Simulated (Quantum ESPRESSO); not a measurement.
## FeO (Wuestite): parallel and opposed starts

Wanted: the moments of FeO (Wuestite) and the energy of each order that was tried.

Program: Quantum ESPRESSO 7.5. Level of theory: PBEsol with U = 2.7 eV on Fe d (ortho-atomic projectors); plane waves with GBRV 1.5 PBEsol potentials, no spin-orbit coupling. Results are calculated unless marked as measured.

The database entry behind the starting cell differs from later determinations by our own check (inexact against later determinations), so it need not match the best structure at ambient conditions.

### Step 1. Set-up

Symmetry: Fm-3m, No. 225, cubic system. The conventional cell has a = 4.311 Å, b = 4.311 Å, c = 4.311 Å, α = 90.00°, β = 90.00°, γ = 90.00°. Nearest to Fe lie 6 O at 2.16 Å. Nearest to O lie 6 Fe at 2.16 Å. Farther neighbours and most contacts between anions are not listed.

The cell comes from the Crystallography Open Database.

### Step 2. Start 1: ferro +

The signs are those of the starting moments on the seeded atoms, the atoms that are given a moment.

The input, pw.in:

```
&CONTROL
  calculation = 'scf'
  prefix = 'pwscf'
  outdir = './tmp'
  pseudo_dir = './pseudo'
  disk_io = 'nowf'
/
&SYSTEM
  ibrav = 0
  celldm(1) = 8
  nat = 2
  ntyp = 2
  ecutwfc = 40
  ecutrho = 280
  nbnd = 20
  occupations = 'smearing'
  smearing = 'fd'
  degauss = 0.00734986
  nspin = 2
  starting_magnetization(1) = 0.25
  starting_magnetization(2) = 0
/
&ELECTRONS
  conv_thr = 4d-09
  electron_maxstep = 150
  mixing_beta = 0.3
/
ATOMIC_SPECIES
Fe     55.8450 fe_pbesol_v1.5.uspp.F.UPF
O      15.9990 o_pbesol_v1.2.uspp.F.UPF
CELL_PARAMETERS alat
   0.0000000000000    0.5091394611273    0.5091394611273
   0.5091394611273    0.0000000000000    0.5091394611273
   0.5091394611273    0.5091394611273    0.0000000000000
ATOMIC_POSITIONS crystal
Fe      0.0000000000    0.0000000000    0.0000000000
O       0.5000000000    0.5000000000    0.5000000000
K_POINTS automatic
8 8 8 0 0 0
HUBBARD {ortho-atomic}
U Fe-3d 2.7000
```

Started as:

```bash
$ OMP_NUM_THREADS=1 mpirun -n 2 pw.x -nk 2 -in pw.in > pw.out
```

What it wrote:

```text
Program PWSCF v.7.5 starts

     Message from routine setup:
     using ibrav=0 with symmetry is DISCOURAGED, use correct ibrav instead

     K-points division:     npool     =       2
     Subspace diagonalization in iterative solution of the eigenvalue problem:

     G-vector sticks info
     --------------------
     sticks:   dense  smooth     PW     G-vecs:    dense   smooth      PW
     Sum         649     367    121                10777     4645     893

     Using Slab Decomposition

     bravais-lattice index     =            0
     lattice parameter (alat)  =       8.0000  a.u.
     unit-cell volume          =     135.1482 (a.u.)^3
     number of atoms/cell      =            2
     number of atomic types    =            2
     number of electrons       =        22.00
     number of Kohn-Sham states=           20
     kinetic-energy cutoff     =      40.0000  Ry
     charge density cutoff     =     280.0000  Ry
     scf convergence threshold =      4.0E-09
     mixing beta               =       0.3000
     number of iterations used =            8  plain     mixing
     Exchange-correlation= SLA  PW   PSX  PSC
                           (   1   4  10   8   0   0   0)
     Hubbard projectors: ortho-atomic
     Hubbard parameters of DFT+U (Dudarev formulation) in eV:
     U(Fe-3d) =  2.7000

     Internal variables: lda_plus_u =T, lda_plus_u_kind = 0

     Internal variables: orbital_resolved =F, hub_pot_fix =F, apply_U = F

     celldm(1)=   8.000000  celldm(2)=   0.000000  celldm(3)=   0.000000
     celldm(4)=   0.000000  celldm(5)=   0.000000  celldm(6)=   0.000000

     crystal axes: (cart. coord. in units of alat)
               a(1) = (   0.000000   0.509139   0.509139 )
               a(2) = (   0.509139   0.000000   0.509139 )
               a(3) = (   0.509139   0.509139   0.000000 )

     reciprocal axes: (cart. coord. in units 2 pi/alat)
               b(1) = ( -0.982049  0.982049  0.982049 )
               b(2) = (  0.982049 -0.982049  0.982049 )
               b(3) = (  0.982049  0.982049 -0.982049 )

     PseudoPot. # 1 for Fe read from file:
     fe_pbesol_v1.5.uspp.F.UPF
     Pseudo is Ultrasoft + core correction, Zval = 16.0
     Generated by new atomic code, or converted to UPF format
     Using radial grid of  861 points,  6 beta functions with:
                l(1) =   0
                l(2) =   0
                l(3) =   1
                l(4) =   1
                l(5) =   2
                l(6) =   2
     Q(r) pseudized with  8 coefficients,  rinner =    1.000   1.000   1.000
                                                       1.000   1.000

     PseudoPot. # 2 for O  read from file:
     o_pbesol_v1.2.uspp.F.UPF
     Pseudo is Ultrasoft + core correction, Zval =  6.0
     Generated by new atomic code, or converted to UPF format
     Using radial grid of  737 points,  5 beta functions with:
                l(1) =   0
                l(2) =   0
                l(3) =   1
                l(4) =   1
                l(5) =   2
     Q(r) pseudized with  8 coefficients,  rinner =    0.900   0.900   0.900
                                                       0.900   0.900

     atomic species   valence    mass     pseudopotential
     Fe               16.00    55.84500     Fe( 1.00)
     O                 6.00    15.99900     O ( 1.00)

     Starting magnetic structure
     atomic species   magnetization
     Fe              0.250
     O               0.000

     48 Sym. Ops., with inversion, found

   Cartesian axes

     site n.     atom                  positions (alat units)
         1        Fe     tau(   1) = (   0.0000000   0.0000000   0.0000000  )
         2        O      tau(   2) = (   0.5091395   0.5091395   0.5091395  )

     number of k points=    29  Fermi-Dirac smearing, width (Ry)=  0.0073
                       cart. coord. in units 2pi/alat
        k(    1) = (   0.0000000   0.0000000   0.0000000), wk =   0.0019531
        k(    2) = (   0.1227561   0.1227561  -0.1227561), wk =   0.0156250
        k(    3) = (   0.2455123   0.2455123  -0.2455123), wk =   0.0156250
        k(    4) = (   0.3682684   0.3682684  -0.3682684), wk =   0.0156250
        k(    5) = (  -0.4910246  -0.4910246   0.4910246), wk =   0.0078125
        [... 24 further k-points ...]

     Dense  grid:    10777 G-vectors     FFT dimensions: (  32,  32,  32)

     Smooth grid:     4645 G-vectors     FFT dimensions: (  24,  24,  24)

     Check: negative core charge=   -0.000047
     Generating pointlists ...
     new r_m :   0.2100 (alat units)  1.6802 (a.u.) for type    1
     new r_m :   0.2100 (alat units)  1.6802 (a.u.) for type    2

     Initial potential from superposition of free atoms

     starting charge      21.0000, renormalised to      22.0000

     STARTING HUBBARD OCCUPATIONS:

     =================== HUBBARD OCCUPATIONS ===================
     ------------------------ ATOM    1 ------------------------
     Tr[ns(  1)] (up, down, total) =   5.00000  0.00000  5.00000
     Atomic magnetic moment for atom   1 =   5.00000
     [... lines left out ...]
     Number of occupied Hubbard levels =    5.0000

     Atomic wfc used for Hubbard projectors are orthogonalized

     Starting wfcs are   17 randomized atomic wfcs +    3 random wfcs

     Self-consistent Calculation

     iteration #  1     ecut=    40.00 Ry     beta= 0.30
     Davidson diagonalization with overlap
     ethr =  1.00E-02,  avg # of iterations =  5.2

     =================== HUBBARD OCCUPATIONS ===================
     ------------------------ ATOM    1 ------------------------
     Tr[ns(  1)] (up, down, total) =   4.84201  0.76828  5.61029
     Atomic magnetic moment for atom   1 =   4.07372
     [... lines left out ...]
     Number of occupied Hubbard levels =    5.6103

     total energy              =    -282.11450112 Ry
     estimated scf accuracy    <       0.73763245 Ry

     total magnetization       =     4.23 Bohr mag/cell
     absolute magnetization    =     4.24 Bohr mag/cell

     iteration #  2     ecut=    40.00 Ry     beta= 0.30
     Davidson diagonalization with overlap
     ethr =  3.35E-03,  avg # of iterations =  2.0

     total energy              =    -282.29540989 Ry
     estimated scf accuracy    <       0.09617260 Ry

     total magnetization       =     4.00 Bohr mag/cell
     absolute magnetization    =     4.00 Bohr mag/cell

     iteration #  3     ecut=    40.00 Ry     beta= 0.30
     Davidson diagonalization with overlap
     ethr =  4.37E-04,  avg # of iterations =  1.7

     total energy              =    -282.31158390 Ry
     estimated scf accuracy    <       0.01108256 Ry

     total magnetization       =     4.01 Bohr mag/cell
     absolute magnetization    =     4.01 Bohr mag/cell

     [... further iterations left out ...]

     iteration #  8     ecut=    40.00 Ry     beta= 0.30
     Davidson diagonalization with overlap
     ethr =  9.42E-09,  avg # of iterations =  1.5

     total energy              =    -282.31517307 Ry
     estimated scf accuracy    <       0.00000029 Ry

     total magnetization       =     4.00 Bohr mag/cell
     absolute magnetization    =     4.03 Bohr mag/cell

     iteration #  9     ecut=    40.00 Ry     beta= 0.30
     Davidson diagonalization with overlap
     ethr =  1.31E-09,  avg # of iterations =  1.9

     total energy              =    -282.31517327 Ry
     estimated scf accuracy    <       0.00000007 Ry

     total magnetization       =     4.00 Bohr mag/cell
     absolute magnetization    =     4.03 Bohr mag/cell

     iteration # 10     ecut=    40.00 Ry     beta= 0.30
     Davidson diagonalization with overlap
     ethr =  3.03E-10,  avg # of iterations =  2.0

     total energy              =    -282.31517335 Ry
     estimated scf accuracy    <       0.00000001 Ry

     total magnetization       =     4.00 Bohr mag/cell
     absolute magnetization    =     4.03 Bohr mag/cell

     iteration # 11     ecut=    40.00 Ry     beta= 0.30
     Davidson diagonalization with overlap
     ethr =  4.96E-11,  avg # of iterations =  1.5

     Magnetic moment per site  (integrated on atomic sphere of radius R)
     atom   1 (R=0.210)  charge= 13.5166  magn=  3.5355
     atom   2 (R=0.210)  charge=  5.8301  magn=  0.2638

     End of self-consistent calculation

     =================== HUBBARD OCCUPATIONS ===================
     ------------------------ ATOM    1 ------------------------
     Tr[ns(  1)] (up, down, total) =   4.94543  1.21181  6.15723
     Atomic magnetic moment for atom   1 =   3.73362
     [... lines left out ...]
     Number of occupied Hubbard levels =    6.1572

     [... lines left out ...]
     the Fermi energy is    14.7438 ev

!    total energy              =    -282.31517341 Ry
     estimated scf accuracy    <          7.1E-11 Ry
     smearing contrib. (-TS)   =      -0.00322945 Ry
     internal energy E=F+TS    =    -282.31194396 Ry

     The total energy is F=E-TS. E is the sum of the following terms:
     one-electron contribution =    -136.43682753 Ry
     hartree contribution      =      80.29368058 Ry
     xc contribution           =     -36.23183315 Ry
     ewald contribution        =    -190.02755602 Ry
     Hubbard energy            =       0.09059216 Ry

     total magnetization       =     4.00 Bohr mag/cell
     absolute magnetization    =     4.03 Bohr mag/cell

     convergence has been achieved in  11 iterations

=------------------------------------------------------------------------------=
   JOB DONE.
=------------------------------------------------------------------------------=
```

Wall time 6 s (2 MPI ranks of Arm Neoverse V2, shared host); peak memory 0.15 GiB.

Spin moment in the atom's sphere by atom:

| atom | spin moment in the atom's sphere (μB) |
| --- | --- |
| Fe1 | 3.54 |
| O2 | 0.26 |

Read from the output:

```
smearing term TS       : 0.04394 eV
magnetization          : 4.004 μB
absolute magnetization : 4.031 μB
final state            : ferromagnetic
```

### Step 3. Start 2: antiferro q=(0,1/2,1/2) +−

This order needs a doubled cell of 4 atoms. The wavevector q is in fractions of the reciprocal vectors of the crystal's primitive cell, as the cells of these inputs are built from it; moments change sign between cells as cos(2π q·R).

The input, pw.in:

```
&CONTROL
  calculation = 'scf'
  prefix = 'pwscf'
  outdir = './tmp'
  pseudo_dir = './pseudo'
  disk_io = 'nowf'
/
&SYSTEM
  ibrav = 0
  celldm(1) = 8
  nat = 4
  ntyp = 3
  ecutwfc = 40
  ecutrho = 280
  nbnd = 31
  occupations = 'smearing'
  smearing = 'fd'
  degauss = 0.00734986
  nspin = 2
  starting_magnetization(1) = 0.25
  starting_magnetization(2) = -0.25
  starting_magnetization(3) = 0
/
&ELECTRONS
  conv_thr = 8d-09
  electron_maxstep = 150
  mixing_beta = 0.3
/
ATOMIC_SPECIES
Fe1    55.8450 fe_pbesol_v1.5.uspp.F.UPF
Fe2    55.8450 fe_pbesol_v1.5.uspp.F.UPF
O      15.9990 o_pbesol_v1.2.uspp.F.UPF
CELL_PARAMETERS alat
   0.0000000000000    0.5091394611273    0.5091394611273
   1.0182789222546    0.0000000000000    1.0182789222546
   1.0182789222546    0.5091394611273    0.5091394611273
ATOMIC_POSITIONS crystal
Fe1     0.0000000000    0.0000000000    0.0000000000
Fe2     0.0000000000    0.5000000000    0.0000000000
O       0.5000000000    0.0000000000    0.5000000000
O       0.5000000000    0.5000000000    0.5000000000
K_POINTS automatic
8 4 8 0 0 0
HUBBARD {ortho-atomic}
U Fe1-3d 2.7000
U Fe2-3d 2.7000
```

What it wrote:

```text
[banner, memory and clock lines left out]
Program PWSCF v.7.5 starts

     Message from routine setup:
     using ibrav=0 with symmetry is DISCOURAGED, use correct ibrav instead

     bravais-lattice index     =            0
     lattice parameter (alat)  =       8.0000  a.u.
     unit-cell volume          =     270.2964 (a.u.)^3
     number of atoms/cell      =            4
     number of atomic types    =            3
     number of electrons       =        44.00
     number of Kohn-Sham states=           31
     kinetic-energy cutoff     =      40.0000  Ry
     charge density cutoff     =     280.0000  Ry
     scf convergence threshold =      8.0E-09
     mixing beta               =       0.3000
     number of iterations used =            8  plain     mixing
     Exchange-correlation= SLA  PW   PSX  PSC
                           (   1   4  10   8   0   0   0)
     Hubbard projectors: ortho-atomic
     Hubbard parameters of DFT+U (Dudarev formulation) in eV:
     U(Fe1-3d) =  2.7000
     U(Fe2-3d) =  2.7000

     Internal variables: lda_plus_u =T, lda_plus_u_kind = 0

     Internal variables: orbital_resolved =F, hub_pot_fix =F, apply_U = F

     celldm(1)=   8.000000  celldm(2)=   0.000000  celldm(3)=   0.000000
     celldm(4)=   0.000000  celldm(5)=   0.000000  celldm(6)=   0.000000

     crystal axes: (cart. coord. in units of alat)
               a(1) = (   0.000000   0.509139   0.509139 )
               a(2) = (   1.018279   0.000000   1.018279 )
               a(3) = (   1.018279   0.509139   0.509139 )

     reciprocal axes: (cart. coord. in units 2 pi/alat)
               b(1) = ( -0.982049  0.982049  0.982049 )
               b(2) = ( -0.000000 -0.982049  0.982049 )
               b(3) = (  0.982049  0.982049 -0.982049 )

     PseudoPot. # 1 for Fe read from file:
     fe_pbesol_v1.5.uspp.F.UPF
     Pseudo is Ultrasoft + core correction, Zval = 16.0

     PseudoPot. # 2 for Fe read from file:
     fe_pbesol_v1.5.uspp.F.UPF
     Pseudo is Ultrasoft + core correction, Zval = 16.0

     PseudoPot. # 3 for O  read from file:
     o_pbesol_v1.2.uspp.F.UPF
     Pseudo is Ultrasoft + core correction, Zval =  6.0

     atomic species   valence    mass     pseudopotential
     Fe1              16.00    55.84500     Fe( 1.00)
     Fe2              16.00    55.84500     Fe( 1.00)
     O                 6.00    15.99900     O ( 1.00)

     Starting magnetic structure
     atomic species   magnetization
     Fe1             0.250
     Fe2            -0.250
     O               0.000

     16 Sym. Ops., with inversion, found

   Cartesian axes

     site n.     atom                  positions (alat units)
         1        Fe1    tau(   1) = (   0.0000000   0.0000000   0.0000000  )
         2        Fe2    tau(   2) = (   0.5091395   0.0000000   0.5091395  )
         3        O      tau(   3) = (   0.5091395   0.5091395   0.5091395  )
         4        O      tau(   4) = (   1.0182789   0.5091395   1.0182789  )

     number of k points=    39  Fermi-Dirac smearing, width (Ry)=  0.0073
                       cart. coord. in units 2pi/alat
        k(    1) = (   0.0000000   0.0000000   0.0000000), wk =   0.0039062
        k(    2) = (   0.1227561   0.1227561  -0.1227561), wk =   0.0312500
        k(    3) = (   0.2455123   0.2455123  -0.2455123), wk =   0.0312500
        k(    4) = (   0.3682684   0.3682684  -0.3682684), wk =   0.0312500
        k(    5) = (  -0.4910246  -0.4910246   0.4910246), wk =   0.0078125
        [... 34 further k-points ...]

     Dense  grid:    21495 G-vectors     FFT dimensions: (  32,  64,  54)

     Smooth grid:     9213 G-vectors     FFT dimensions: (  24,  48,  45)

     Check: negative core charge=   -0.000047
     Generating pointlists ...
     new r_m :   0.2100 (alat units)  1.6802 (a.u.) for type    1
     new r_m :   0.2100 (alat units)  1.6802 (a.u.) for type    2
     new r_m :   0.2100 (alat units)  1.6802 (a.u.) for type    3

     Initial potential from superposition of free atoms

     starting charge      42.0000, renormalised to      44.0000

     STARTING HUBBARD OCCUPATIONS:

     =================== HUBBARD OCCUPATIONS ===================
     ------------------------ ATOM    1 ------------------------
     Tr[ns(  1)] (up, down, total) =   5.00000  0.00000  5.00000
     Atomic magnetic moment for atom   1 =   5.00000
     [... lines left out ...]
     ------------------------ ATOM    2 ------------------------
     Tr[ns(  2)] (up, down, total) =   0.00000  5.00000  5.00000
     Atomic magnetic moment for atom   2 =  -5.00000
     [... lines left out ...]
     Number of occupied Hubbard levels =   10.0000

     Atomic wfc used for Hubbard projectors are orthogonalized

     Starting wfcs are   34 randomized atomic wfcs

     Self-consistent Calculation

     iteration #  1     ecut=    40.00 Ry     beta= 0.30
     Davidson diagonalization with overlap
     ethr =  1.00E-02,  avg # of iterations =  2.6

     =================== HUBBARD OCCUPATIONS ===================
     ------------------------ ATOM    1 ------------------------
     Tr[ns(  1)] (up, down, total) =   4.83791  0.77636  5.61427
     Atomic magnetic moment for atom   1 =   4.06155
     [... lines left out ...]
     ------------------------ ATOM    2 ------------------------
     Tr[ns(  2)] (up, down, total) =   0.77562  4.83783  5.61345
     Atomic magnetic moment for atom   2 =  -4.06222
     [... lines left out ...]
     Number of occupied Hubbard levels =   11.2277

     total energy              =    -564.22380517 Ry
     estimated scf accuracy    <       1.36901252 Ry

     total magnetization       =    -0.00 Bohr mag/cell
     absolute magnetization    =     8.31 Bohr mag/cell

     iteration #  2     ecut=    40.00 Ry     beta= 0.30
     Davidson diagonalization with overlap
     ethr =  3.11E-03,  avg # of iterations =  2.6

     total energy              =    -564.55571829 Ry
     estimated scf accuracy    <       0.20222007 Ry

     total magnetization       =     0.01 Bohr mag/cell
     absolute magnetization    =     7.47 Bohr mag/cell

     [... further iterations left out ...]

     iteration # 27     ecut=    40.00 Ry     beta= 0.30
     Davidson diagonalization with overlap
     ethr =  2.13E-10,  avg # of iterations =  2.2

     total energy              =    -564.59218083 Ry
     estimated scf accuracy    <       0.00000002 Ry

     total magnetization       =    -0.00 Bohr mag/cell
     absolute magnetization    =     7.67 Bohr mag/cell

     iteration # 28     ecut=    40.00 Ry     beta= 0.30
     Davidson diagonalization with overlap
     ethr =  5.01E-11,  avg # of iterations =  3.3

     Magnetic moment per site  (integrated on atomic sphere of radius R)
     atom   1 (R=0.210)  charge= 13.5345  magn=  3.4794
     atom   2 (R=0.210)  charge= 13.5343  magn= -3.4796
     atom   3 (R=0.210)  charge=  5.8276  magn= -0.1002
     atom   4 (R=0.210)  charge=  5.8276  magn=  0.1002

     End of self-consistent calculation

     =================== HUBBARD OCCUPATIONS ===================
     ------------------------ ATOM    1 ------------------------
     Tr[ns(  1)] (up, down, total) =   4.93228  1.23388  6.16616
     Atomic magnetic moment for atom   1 =   3.69840
     [... lines left out ...]
     ------------------------ ATOM    2 ------------------------
     Tr[ns(  2)] (up, down, total) =   1.23369  4.93229  6.16598
     Atomic magnetic moment for atom   2 =  -3.69861
     [... lines left out ...]
     Number of occupied Hubbard levels =   12.3321

     [... lines left out ...]
     the Fermi energy is    14.7531 ev

!    total energy              =    -564.59218200 Ry
     estimated scf accuracy    <          7.9E-09 Ry
     smearing contrib. (-TS)   =      -0.01339377 Ry
     internal energy E=F+TS    =    -564.57878823 Ry

     The total energy is F=E-TS. E is the sum of the following terms:
     one-electron contribution =    -273.17008230 Ry
     hartree contribution      =     160.95427576 Ry
     xc contribution           =     -72.48713866 Ry
     ewald contribution        =    -380.05511204 Ry
     Hubbard energy            =       0.17926902 Ry

     total magnetization       =    -0.00 Bohr mag/cell
     absolute magnetization    =     7.67 Bohr mag/cell

     convergence has been achieved in  28 iterations
```

Elapsed: 94 s, on 2 MPI ranks; peak memory 0.26 GiB.

Spin moment in the atom's sphere by atom:

| atom | spin moment in the atom's sphere (μB) |
| --- | --- |
| Fe1 | 3.48 |
| Fe2 | -3.48 |
| O3 | -0.10 |
| O4 | 0.10 |

Read from the output:

| Quantity | Value |
| --- | --- |
| smearing term TS | 0.1822 eV |
| magnetization | 0 μB |
| absolute magnetization | 7.672 μB |
| final state | antiferromagnetic |

[end of part 1 of 2]

[Logs and program files are shortened in this print: banners, set-up blocks, solver, clock and traceback lines can be left out without a mark of their own.]

[Logs are printed without paths, hosts, clocks, repeated set-up lines and the standing remarks that a program may print on its own settings, such as how far it seeks lower states.]

[Hosts, paths, dates, database ids (printed as entryN), source tags and the programs' standing remarks are cut or masked in the printed files.]

[Where a cell is said to come from a database of computed structures, the database is the Materials Project.]
